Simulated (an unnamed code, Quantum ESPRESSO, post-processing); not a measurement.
# Zr2COF MXene, 1 layer: capacitance across a vacuum gap, part 4 of 5

How does the Fermi level of Zr2COF MXene, 1 layer move as charge is added against a counter-electrode?

Quantum ESPRESSO 7.5; plane-wave DFT, LDA, GBRV ultrasoft pseudopotentials; geometry by the unnamed code with PAW datasets.

So far. Step 6 (Ground state: charge 0.0141 e): The electrode's potential over the Fermi level goes from 5.582 to 6.786 eV, the far face's from 4.063 to 4.058 eV. Step 7 (SCF with pw.x: charge 0.0281 e): The electrode's potential over the Fermi level goes from 6.786 to 7.986 eV, the far face's from 4.058 to 4.057 eV.

## (8) Self-consistent run: charge 0.0562 e

q5.in reads:

```
&control
  prefix = 'q5'
  outdir = './out'
  pseudo_dir = './pseudo'
  calculation = 'scf'
  tprnfor = .true.
/
&system
  ibrav = 0
  nat = 5
  ntyp = 4
  ecutwfc = 40
  ecutrho = 200
  occupations = 'smearing'
  smearing = 'fd'
  degauss = 0.004
  assume_isolated = 'esm'
  esm_bc = 'bc3'
  tot_charge = 0.0562
/
&electrons
  conv_thr = 1e-08
  mixing_beta = 0.4
  electron_maxstep = 120
  mixing_mode = 'local-TF'
  startingpot = 'file'
/
ATOMIC_SPECIES
  F   18.9984  f_lda_v1.4.uspp.F.UPF
  Zr  91.2240  zr_lda_v1.uspp.F.UPF
  C   12.0110  c_lda_v1.2.uspp.F.UPF
  O   15.9990  o_lda_v1.2.uspp.F.UPF
CELL_PARAMETERS angstrom
  3.29175709555621 0.00000000000000 0.00000000000000
  -1.64587854777810 2.85074526783935 0.00000000000000
  0.00000000000000 0.00000000000000 20.77181459960000
ATOMIC_POSITIONS crystal
  F   0.333333333333 0.666666666667 0.025457312639
  Zr  0.666666666667 0.333333333333 0.089070587884
  C   0.000000000000 0.000000000000 0.148355958349
  Zr  0.333333333333 0.666666666667 0.217300352303
  O   0.666666666667 0.333333333333 0.263395641022
K_POINTS automatic
  24 24 1 0 0 0
```

Command:

```bash
$ cp -r out/q4.save out/q5.save
$ OMP_NUM_THREADS=1 mpirun -n 4 pw.x -nk 4 -in q5.in > q5.out
```

The log of the run:

```text
[banner, memory and clock lines left out]
Program PWSCF v.7.5 starts
[...]
Message from routine setup:
[...]
number of electrons       =        40.94
     number of Kohn-Sham states=           25
     kinetic-energy cutoff     =      40.0000  Ry
     charge density cutoff     =     200.0000  Ry
[...]
number of k points=    61  Fermi-Dirac smearing, width (Ry)=  0.0040
[...]
Dense  grid:    62547 G-vectors     FFT dimensions: (  30,  30, 180)
[...]
The initial density is read from file :
[...]
negative rho (up, down):  1.230E-01 0.000E+00
     Starting wfcs are   38 randomized atomic wfcs
[...]
negative rho (up, down):  1.231E-01 0.000E+00
[...]
estimated scf accuracy    <       0.08260705 Ry
[...]
negative rho (up, down):  1.237E-01 0.000E+00
[...]
estimated scf accuracy    <       0.04921232 Ry
[...]
negative rho (up, down):  1.237E-01 0.000E+00
[...]
estimated scf accuracy    <       0.00425784 Ry
[...]
negative rho (up, down):  1.234E-01 0.000E+00
[...]
estimated scf accuracy    <       0.00942957 Ry
[...]
negative rho (up, down):  1.230E-01 0.000E+00
[...]
estimated scf accuracy    <       0.00109680 Ry
[...]
negative rho (up, down):  1.232E-01 0.000E+00
[...]
estimated scf accuracy    <       0.00954588 Ry
[...]
negative rho (up, down):  1.230E-01 0.000E+00
[...]
estimated scf accuracy    <       0.00124944 Ry
[...]
negative rho (up, down):  1.229E-01 0.000E+00
[...]
estimated scf accuracy    <       0.00063802 Ry
[...]
negative rho (up, down):  1.229E-01 0.000E+00
[...]
estimated scf accuracy    <       0.00032755 Ry
[...]
negative rho (up, down):  1.229E-01 0.000E+00
[...]
estimated scf accuracy    <       0.00003151 Ry
[...]
negative rho (up, down):  1.228E-01 0.000E+00
[...]
estimated scf accuracy    <       0.00003866 Ry
[...]
negative rho (up, down):  1.228E-01 0.000E+00
[...]
estimated scf accuracy    <       0.00017068 Ry
[...]
negative rho (up, down):  1.228E-01 0.000E+00
[...]
estimated scf accuracy    <       0.00013895 Ry
[...]
negative rho (up, down):  1.228E-01 0.000E+00
[...]
estimated scf accuracy    <       0.00026512 Ry
[...]
negative rho (up, down):  1.228E-01 0.000E+00
[...]
estimated scf accuracy    <       0.00007246 Ry
[...]
negative rho (up, down):  1.229E-01 0.000E+00
[...]
estimated scf accuracy    <       0.00003203 Ry
[...]
negative rho (up, down):  1.230E-01 0.000E+00
[...]
estimated scf accuracy    <       0.00001539 Ry
[...]
negative rho (up, down):  1.230E-01 0.000E+00
[...]
estimated scf accuracy    <       0.00000757 Ry
[...]
negative rho (up, down):  1.231E-01 0.000E+00
[...]
estimated scf accuracy    <       0.00000795 Ry
[...]
negative rho (up, down):  1.231E-01 0.000E+00
[...]
estimated scf accuracy    <       0.00000063 Ry
[...]
negative rho (up, down):  1.231E-01 0.000E+00
[...]
estimated scf accuracy    <       0.00000034 Ry
[...]
negative rho (up, down):  1.231E-01 0.000E+00
[...]
estimated scf accuracy    <       0.00000040 Ry
[...]
negative rho (up, down):  1.231E-01 0.000E+00
[...]
estimated scf accuracy    <       0.00000002 Ry
[...]
negative rho (up, down):  1.231E-01 0.000E+00
[...]
estimated scf accuracy    <       0.00000007 Ry
[...]
negative rho (up, down):  1.231E-01 0.000E+00
[...]
estimated scf accuracy    <       0.00000005 Ry
[...]
negative rho (up, down):  1.231E-01 0.000E+00
[...]
estimated scf accuracy    <       0.00000001 Ry
[...]
negative rho (up, down):  1.231E-01 0.000E+00
[...]
the Fermi energy is   -10.4085 ev
!    total energy              =    -291.44512137 Ry
     estimated scf accuracy    <          1.9E-09 Ry
     smearing contrib. (-TS)   =      -0.00124638 Ry
     internal energy E=F+TS    =    -291.44387499 Ry
[...]
one-electron contribution =  -15053.97923681 Ry
     hartree contribution      =    7513.87653551 Ry
     xc contribution           =     -55.36841723 Ry
     ewald contribution        =    7304.02724354 Ry
     convergence has been achieved in  27 iterations
     negative rho (up, down):  1.231E-01 0.000E+00
[...]
Total force =     0.055841     Total SCF correction =     0.000137
[...]
```

Hardware: 4 MPI ranks of Arm Neoverse V2, shared host.

Numbers from this step:

| Quantity | Value |
| --- | --- |
| Fermi energy | -10.41 eV |
| vacuum line at the lower end of the cell, over the Fermi level | 4.047 eV |
| slope of the potential above | 1.082 eV/Å |
| vacuum line at the upper end of the cell, over the Fermi level | 10.41 eV |

The electrode's potential over the Fermi level goes from 7.986 to 10.408 eV, the far face's from 4.057 to 4.047 eV.

Gauss's law asks for a slope of 180.95 q/A = 1.084 eV/Å in the gap; the run gives 1.082.

Each curve counts from the Fermi level of its own run.

The runs together. Table of potential energy by z:

| z (Å) | potential at -0.0281 e (eV) | potential at -0.0141 e (eV) | potential at 0 e (eV) | potential at 0.0141 e (eV) | potential at 0.0281 e (eV) | potential at 0.0562 e (eV) |
| --- | --- | --- | --- | --- | --- | --- |
| -10 | 4.07 | 4.07 | 4.06 | 4.06 | 4.06 | 4.05 |
| -9 | 4.07 | 4.07 | 4.06 | 4.06 | 4.06 | 4.05 |
| -8 | 4.07 | 4.07 | 4.06 | 4.06 | 4.06 | 4.05 |
| -7 | 4.07 | 4.07 | 4.06 | 4.06 | 4.06 | 4.05 |
| -6 | 4.07 | 4.07 | 4.06 | 4.06 | 4.06 | 4.05 |
| -5 | 4.07 | 4.07 | 4.06 | 4.06 | 4.06 | 4.05 |
| -4 | 4.07 | 4.07 | 4.06 | 4.06 | 4.06 | 4.05 |
| -3 | 4.07 | 4.07 | 4.06 | 4.06 | 4.06 | 4.05 |
| -2 | 4.07 | 4.06 | 4.06 | 4.06 | 4.06 | 4.05 |
| -1 | 4.02 | 4.01 | 4.01 | 4.00 | 4.00 | 3.99 |
| 0 | 1.28 | 1.28 | 1.27 | 1.27 | 1.27 | 1.26 |
| 1 | -6.81 | -6.82 | -6.82 | -6.83 | -6.83 | -6.84 |
| 2 | -24.5 | -24.5 | -24.6 | -24.6 | -24.6 | -24.6 |
| 3 | -8.37 | -8.37 | -8.38 | -8.38 | -8.38 | -8.39 |
| 4 | -12.9 | -12.9 | -12.9 | -12.9 | -12.9 | -12.9 |
| 5 | -15.9 | -15.9 | -15.9 | -15.9 | -15.8 | -15.8 |
| 6 | 1.40 | 1.49 | 1.59 | 1.68 | 1.78 | 1.97 |
| 7 | 4.90 | 5.18 | 5.47 | 5.76 | 6.05 | 6.66 |
| 8 | 4.49 | 5.03 | 5.58 | 6.13 | 6.69 | 7.82 |
| 9 | 3.95 | 4.76 | 5.58 | 6.41 | 7.24 | 8.91 |
| 10 | 3.41 | 4.49 | 5.58 | 6.68 | 7.78 | 9.99 |

## (9) Potential against charge, and the capacitance

Read from the output:

| Property | Result |
| --- | --- |
| mean capacitance (straight-line fit) | 1.997 μF/cm² |
| effective gap ε₀/C | 4.434 Å |

Electrode's potential less the Fermi level against charge of the slab:

| charge of the slab (1e13 e/cm²) | electrode's potential less the Fermi level (eV) |
| --- | --- |
| -2.99 | 3.20 |
| -1.50 | 4.38 |
| 0.00 | 5.58 |
| 1.50 | 6.79 |
| 2.99 | 7.99 |
| 5.99 | 10.4 |

The differential capacitance by charge of the slab:

| charge of the slab (1e13 e/cm²) | differential capacitance (μF/cm²) |
| --- | --- |
| -2.25 | 2.02 |
| -0.75 | 2.01 |
| 0.75 | 2.00 |
| 2.25 | 1.99 |
| 4.49 | 1.98 |

## (10) Ground state: between two electrodes with a field of -0.004 Ry/bohr

bc2 puts electrodes at both ends of the cell; esm_efield times the cell length sets the bias between them, and the slab stays neutral.

bc2.in reads:

```
&control
  prefix = 'bc2'
  outdir = './out'
  pseudo_dir = './pseudo'
  calculation = 'scf'
  tprnfor = .true.
/
&system
  ibrav = 0
  nat = 5
  ntyp = 4
  ecutwfc = 40
  ecutrho = 200
  occupations = 'smearing'
  smearing = 'fd'
  degauss = 0.004
  assume_isolated = 'esm'
  esm_bc = 'bc2'
  esm_efield = -0.004
/
&electrons
  conv_thr = 1e-07
  mixing_beta = 0.4
  electron_maxstep = 120
  mixing_mode = 'local-TF'
/
ATOMIC_SPECIES
  F   18.9984  f_lda_v1.4.uspp.F.UPF
  Zr  91.2240  zr_lda_v1.uspp.F.UPF
  C   12.0110  c_lda_v1.2.uspp.F.UPF
  O   15.9990  o_lda_v1.2.uspp.F.UPF
CELL_PARAMETERS angstrom
  3.29175709555621 0.00000000000000 0.00000000000000
  -1.64587854777810 2.85074526783935 0.00000000000000
  0.00000000000000 0.00000000000000 20.77181459960000
ATOMIC_POSITIONS crystal
  F   0.333333333333 0.666666666667 -0.118969164192
  Zr  0.666666666667 0.333333333333 -0.055355888947
  C   0.000000000000 0.000000000000 0.003929481518
  Zr  0.333333333333 0.666666666667 0.072873875472
  O   0.666666666667 0.333333333333 0.118969164192
K_POINTS automatic
  24 24 1 0 0 0
```

Command:

```bash
$ OMP_NUM_THREADS=1 mpirun -n 4 pw.x -nk 4 -in bc2.in > bc2.out
```

The log of the run:

```text
[banner, memory and clock lines left out]
Program PWSCF v.7.5 starts
[citation notice left out]

[...]
Message from routine setup:
[...]
bravais-lattice index     =            0
     lattice parameter (alat)  =       6.2205  a.u.
     unit-cell volume          =    1315.3982 (a.u.)^3
     number of atoms/cell      =            5
     number of atomic types    =            4
     number of electrons       =        41.00
     number of Kohn-Sham states=           25
     kinetic-energy cutoff     =      40.0000  Ry
     charge density cutoff     =     200.0000  Ry
     scf convergence threshold =      1.0E-07
     mixing beta               =       0.4000
     number of iterations used =            8  local-TF  mixing
     Exchange-correlation= SLA  PZ   NOGX NOGC
                           (   1   1   0   0   0   0   0)

     Effective Screening Medium Method
     Boundary Conditions: Metal-Slab-Metal
     total charge in unit cell        =   0.0000
     field strength                   =  -0.0040 Ry/a.u.
     grid points for fit at edges     =        4

[...]
PseudoPot. # 1 for F  read from file:
     ./pseudo/f_lda_v1.4.uspp.F.UPF
     Pseudo is Ultrasoft, Zval =  7.0
     Generated by new atomic code, or converted to UPF format
     Using radial grid of  799 points,  4 beta functions with:
                l(1) =   0
                l(2) =   0
                l(3) =   1
                l(4) =   1
     Q(r) pseudized with  8 coefficients,  rinner =    0.950   0.950   0.950

     PseudoPot. # 2 for Zr read from file:
     ./pseudo/zr_lda_v1.uspp.F.UPF
     Pseudo is Ultrasoft + core correction, Zval = 12.0
     Generated by new atomic code, or converted to UPF format
     Using radial grid of  887 points,  6 beta functions with:
                l(1) =   0
                l(2) =   0
                l(3) =   1
                l(4) =   1
                l(5) =   2
                l(6) =   2
     Q(r) pseudized with  6 coefficients,  rinner =    1.200   1.200   1.200
                                                       1.200   1.200

     PseudoPot. # 3 for C  read from file:
     ./pseudo/c_lda_v1.2.uspp.F.UPF
     Pseudo is Ultrasoft + core correction, Zval =  4.0
     Generated by new atomic code, or converted to UPF format
     Using radial grid of  721 points,  4 beta functions with:
                l(1) =   0
                l(2) =   0
                l(3) =   1
                l(4) =   1
     Q(r) pseudized with  8 coefficients,  rinner =    1.100   1.100   1.100

     PseudoPot. # 4 for O  read from file:
     ./pseudo/o_lda_v1.2.uspp.F.UPF
     Pseudo is Ultrasoft + core correction, Zval =  6.0
     Generated by new atomic code, or converted to UPF format
     Using radial grid of  737 points,  5 beta functions with:
                l(1) =   0
                l(2) =   0
                l(3) =   1
                l(4) =   1
                l(5) =   2
     Q(r) pseudized with  8 coefficients,  rinner =    0.900   0.900   0.900
                                                       0.900   0.900

     atomic species   valence    mass     pseudopotential
     F                 7.00    18.99840     F ( 1.00)
     Zr               12.00    91.22400     Zr( 1.00)
     C                 4.00    12.01100     C ( 1.00)
     O                 6.00    15.99900     O ( 1.00)

      6 Sym. Ops. (no inversion) found

[...]
number of k points=    61  Fermi-Dirac smearing, width (Ry)=  0.0040
[...]
Dense  grid:    62547 G-vectors     FFT dimensions: (  30,  30, 180)

     Smooth grid:    45051 G-vectors     FFT dimensions: (  25,  25, 160)

     Initial potential from superposition of free atoms

     starting charge      40.9964, renormalised to      41.0000

     negative rho (up, down):  1.188E-01 0.000E+00
     Starting wfcs are   38 randomized atomic wfcs

     Self-consistent Calculation

     iteration #  1     ecut=    40.00 Ry     beta= 0.40
     Davidson diagonalization with overlap
     ethr =  1.00E-02,  avg # of iterations =  2.0

     negative rho (up, down):  1.179E-01 0.000E+00

     total energy              =    -291.39261324 Ry
     estimated scf accuracy    <       1.66916006 Ry

     iteration #  2     ecut=    40.00 Ry     beta= 0.40
[...]
negative rho (up, down):  1.181E-01 0.000E+00

[...]
total energy              =    -291.02270338 Ry
     estimated scf accuracy    <       0.81372174 Ry

     iteration #  3     ecut=    40.00 Ry     beta= 0.40
[...]
negative rho (up, down):  1.191E-01 0.000E+00

[...]
total energy              =    -291.42512452 Ry
     estimated scf accuracy    <       0.62281843 Ry

     iteration #  4     ecut=    40.00 Ry     beta= 0.40
[...]
negative rho (up, down):  1.209E-01 0.000E+00

[...]
total energy              =    -291.43502834 Ry
     estimated scf accuracy    <       0.15783516 Ry

     iteration #  5     ecut=    40.00 Ry     beta= 0.40
[...]
negative rho (up, down):  1.219E-01 0.000E+00

[...]
total energy              =    -291.48289838 Ry
     estimated scf accuracy    <       0.14567210 Ry

     iteration #  6     ecut=    40.00 Ry     beta= 0.40
[...]
negative rho (up, down):  1.250E-01 0.000E+00

[...]
total energy              =    -291.47199015 Ry
     estimated scf accuracy    <       0.08433823 Ry

[...]
iteration # 25     ecut=    40.00 Ry     beta= 0.40
[...]
negative rho (up, down):  1.231E-01 0.000E+00

[...]
total energy              =    -291.47770148 Ry
     estimated scf accuracy    <       0.00000116 Ry

     iteration # 26     ecut=    40.00 Ry     beta= 0.40
[...]
c_bands:  1 eigenvalues not converged
[...]
negative rho (up, down):  1.231E-01 0.000E+00

[...]
total energy              =    -291.47772086 Ry
     estimated scf accuracy    <       0.00000590 Ry

     iteration # 27     ecut=    40.00 Ry     beta= 0.40
[...]
negative rho (up, down):  1.231E-01 0.000E+00

[...]
total energy              =    -291.47772657 Ry
     estimated scf accuracy    <       0.00000041 Ry

     iteration # 28     ecut=    40.00 Ry     beta= 0.40
[...]
negative rho (up, down):  1.230E-01 0.000E+00

[...]
End of self-consistent calculation

          k = 0.0000 0.0000 0.0000 (  5647 PWs)   bands (ev):

   -55.3879 -55.0075 -33.9541 -33.2242 -33.2111 -33.2111 -32.8131 -32.8131
   -30.8784 -23.9618 -16.5470 -13.4436 -13.1935 -13.1935 -11.2166 -10.9656
   -10.9656  -8.9467  -7.9709  -7.9709  -5.1510  -5.1510  -4.9035  -3.8575
    -3.3672

          k = 0.0000 0.0481 0.0000 (  5637 PWs)   bands (ev):

   -55.3866 -55.0062 -33.9488 -33.2603 -33.2140 -33.1907 -32.8287 -32.8159
   -30.8745 -23.9518 -16.5395 -13.4542 -13.1926 -13.1881 -11.1985 -10.9723
   -10.9503  -8.9254  -8.0375  -7.9874  -5.2377  -5.1257  -4.8408  -3.8977
    -3.3393

[...]
the Fermi energy is    -5.8798 ev

!    total energy              =    -291.47772899 Ry
     estimated scf accuracy    <       0.00000007 Ry
     smearing contrib. (-TS)   =      -0.00121432 Ry
     internal energy E=F+TS    =    -291.47651468 Ry

     The total energy is F=E-TS. E is the sum of the following terms:
     one-electron contribution =   -9978.05948610 Ry
     hartree contribution      =    4982.67065584 Ry
     xc contribution           =     -55.40896569 Ry
     ewald contribution        =    4759.32128127 Ry

     convergence has been achieved in  28 iterations

     negative rho (up, down):  1.230E-01 0.000E+00

     Forces acting on atoms (cartesian axes, Ry/au):

     atom    1 type  1   force =     0.00000000    0.00000000    0.02463182
     atom    2 type  2   force =     0.00000000    0.00000000   -0.00195510
     atom    3 type  3   force =     0.00000000    0.00000000   -0.00098707
     atom    4 type  2   force =     0.00000000    0.00000000    0.00267187
     atom    5 type  4   force =     0.00000000    0.00000000   -0.02466752

     Total force =     0.035031     Total SCF correction =     0.001431

[...]
```

Numbers from this step:

| Item | Value |
| --- | --- |
| Fermi energy | -5.880 eV |
| slope of the potential below | 0.04092 eV/Å |
| vacuum line at the lower end of the cell, over the Fermi level | 3.744 eV |
| slope of the potential above | 0.04092 eV/Å |
| vacuum line at the upper end of the cell, over the Fermi level | 5.880 eV |

Electrostatic potential energy of an electron; zero at the Fermi level. Table of potential energy, planar mean by z:

| z (Å) | potential energy, planar mean (eV) |
| --- | --- |
| -10.0 | 3.76 |
| -9.5 | 3.78 |
| -9.0 | 3.80 |
| -8.5 | 3.82 |
| -8.0 | 3.84 |
| -7.5 | 3.86 |
| -7.0 | 3.88 |
| -6.5 | 3.90 |
| -6.0 | 3.92 |
| -5.5 | 3.94 |
| -5.0 | 3.96 |
| -4.5 | 3.98 |
| -4.0 | 3.95 |
| -3.5 | 3.66 |
| -3.0 | 1.25 |
| -2.5 | -6.66 |
| -2.0 | -6.83 |
| -1.5 | -19.6 |
| -1.0 | -24.6 |
| -0.5 | -10.0 |
| 0.0 | -8.38 |
| 0.5 | -5.19 |
| 1.0 | -12.9 |
| 1.5 | -25.7 |
| 2.0 | -15.9 |
| 2.5 | -8.82 |
| 3.0 | 1.59 |
| 3.5 | 4.93 |
| 4.0 | 5.50 |
| 4.5 | 5.62 |
| 5.0 | 5.66 |
| 5.5 | 5.68 |
| 6.0 | 5.7 |
| 6.5 | 5.72 |
| 7.0 | 5.74 |
| 7.5 | 5.76 |
| 8.0 | 5.78 |
| 8.5 | 5.80 |
| 9.0 | 5.82 |
| 9.5 | 5.84 |
| 10.0 | 5.86 |

The set field of -0.103 V/Å over 20.8 Å is a bias of 2.14 V; the two ends of the cell differ by 2.14 eV. The slope in the vacuum is 0.041 eV/Å in size, less than the set field, because the sheet's own dipole step takes up part of the bias.

[end of part 4 of 5]

[Logs are printed without paths, hosts, clocks, repeated set-up lines and the standing remarks that a program may print on its own settings, such as how far it seeks lower states.]

[Hosts, paths, dates, database ids (printed as entryN), source tags and the programs' standing remarks are cut or masked in the printed files.]

[Maps of the electrostatic potential energy from the unnamed code leave out the sawtooth potential of an applied field or a dipole correction, so their vacuum need not be flat; planar profiles and work functions include it.]
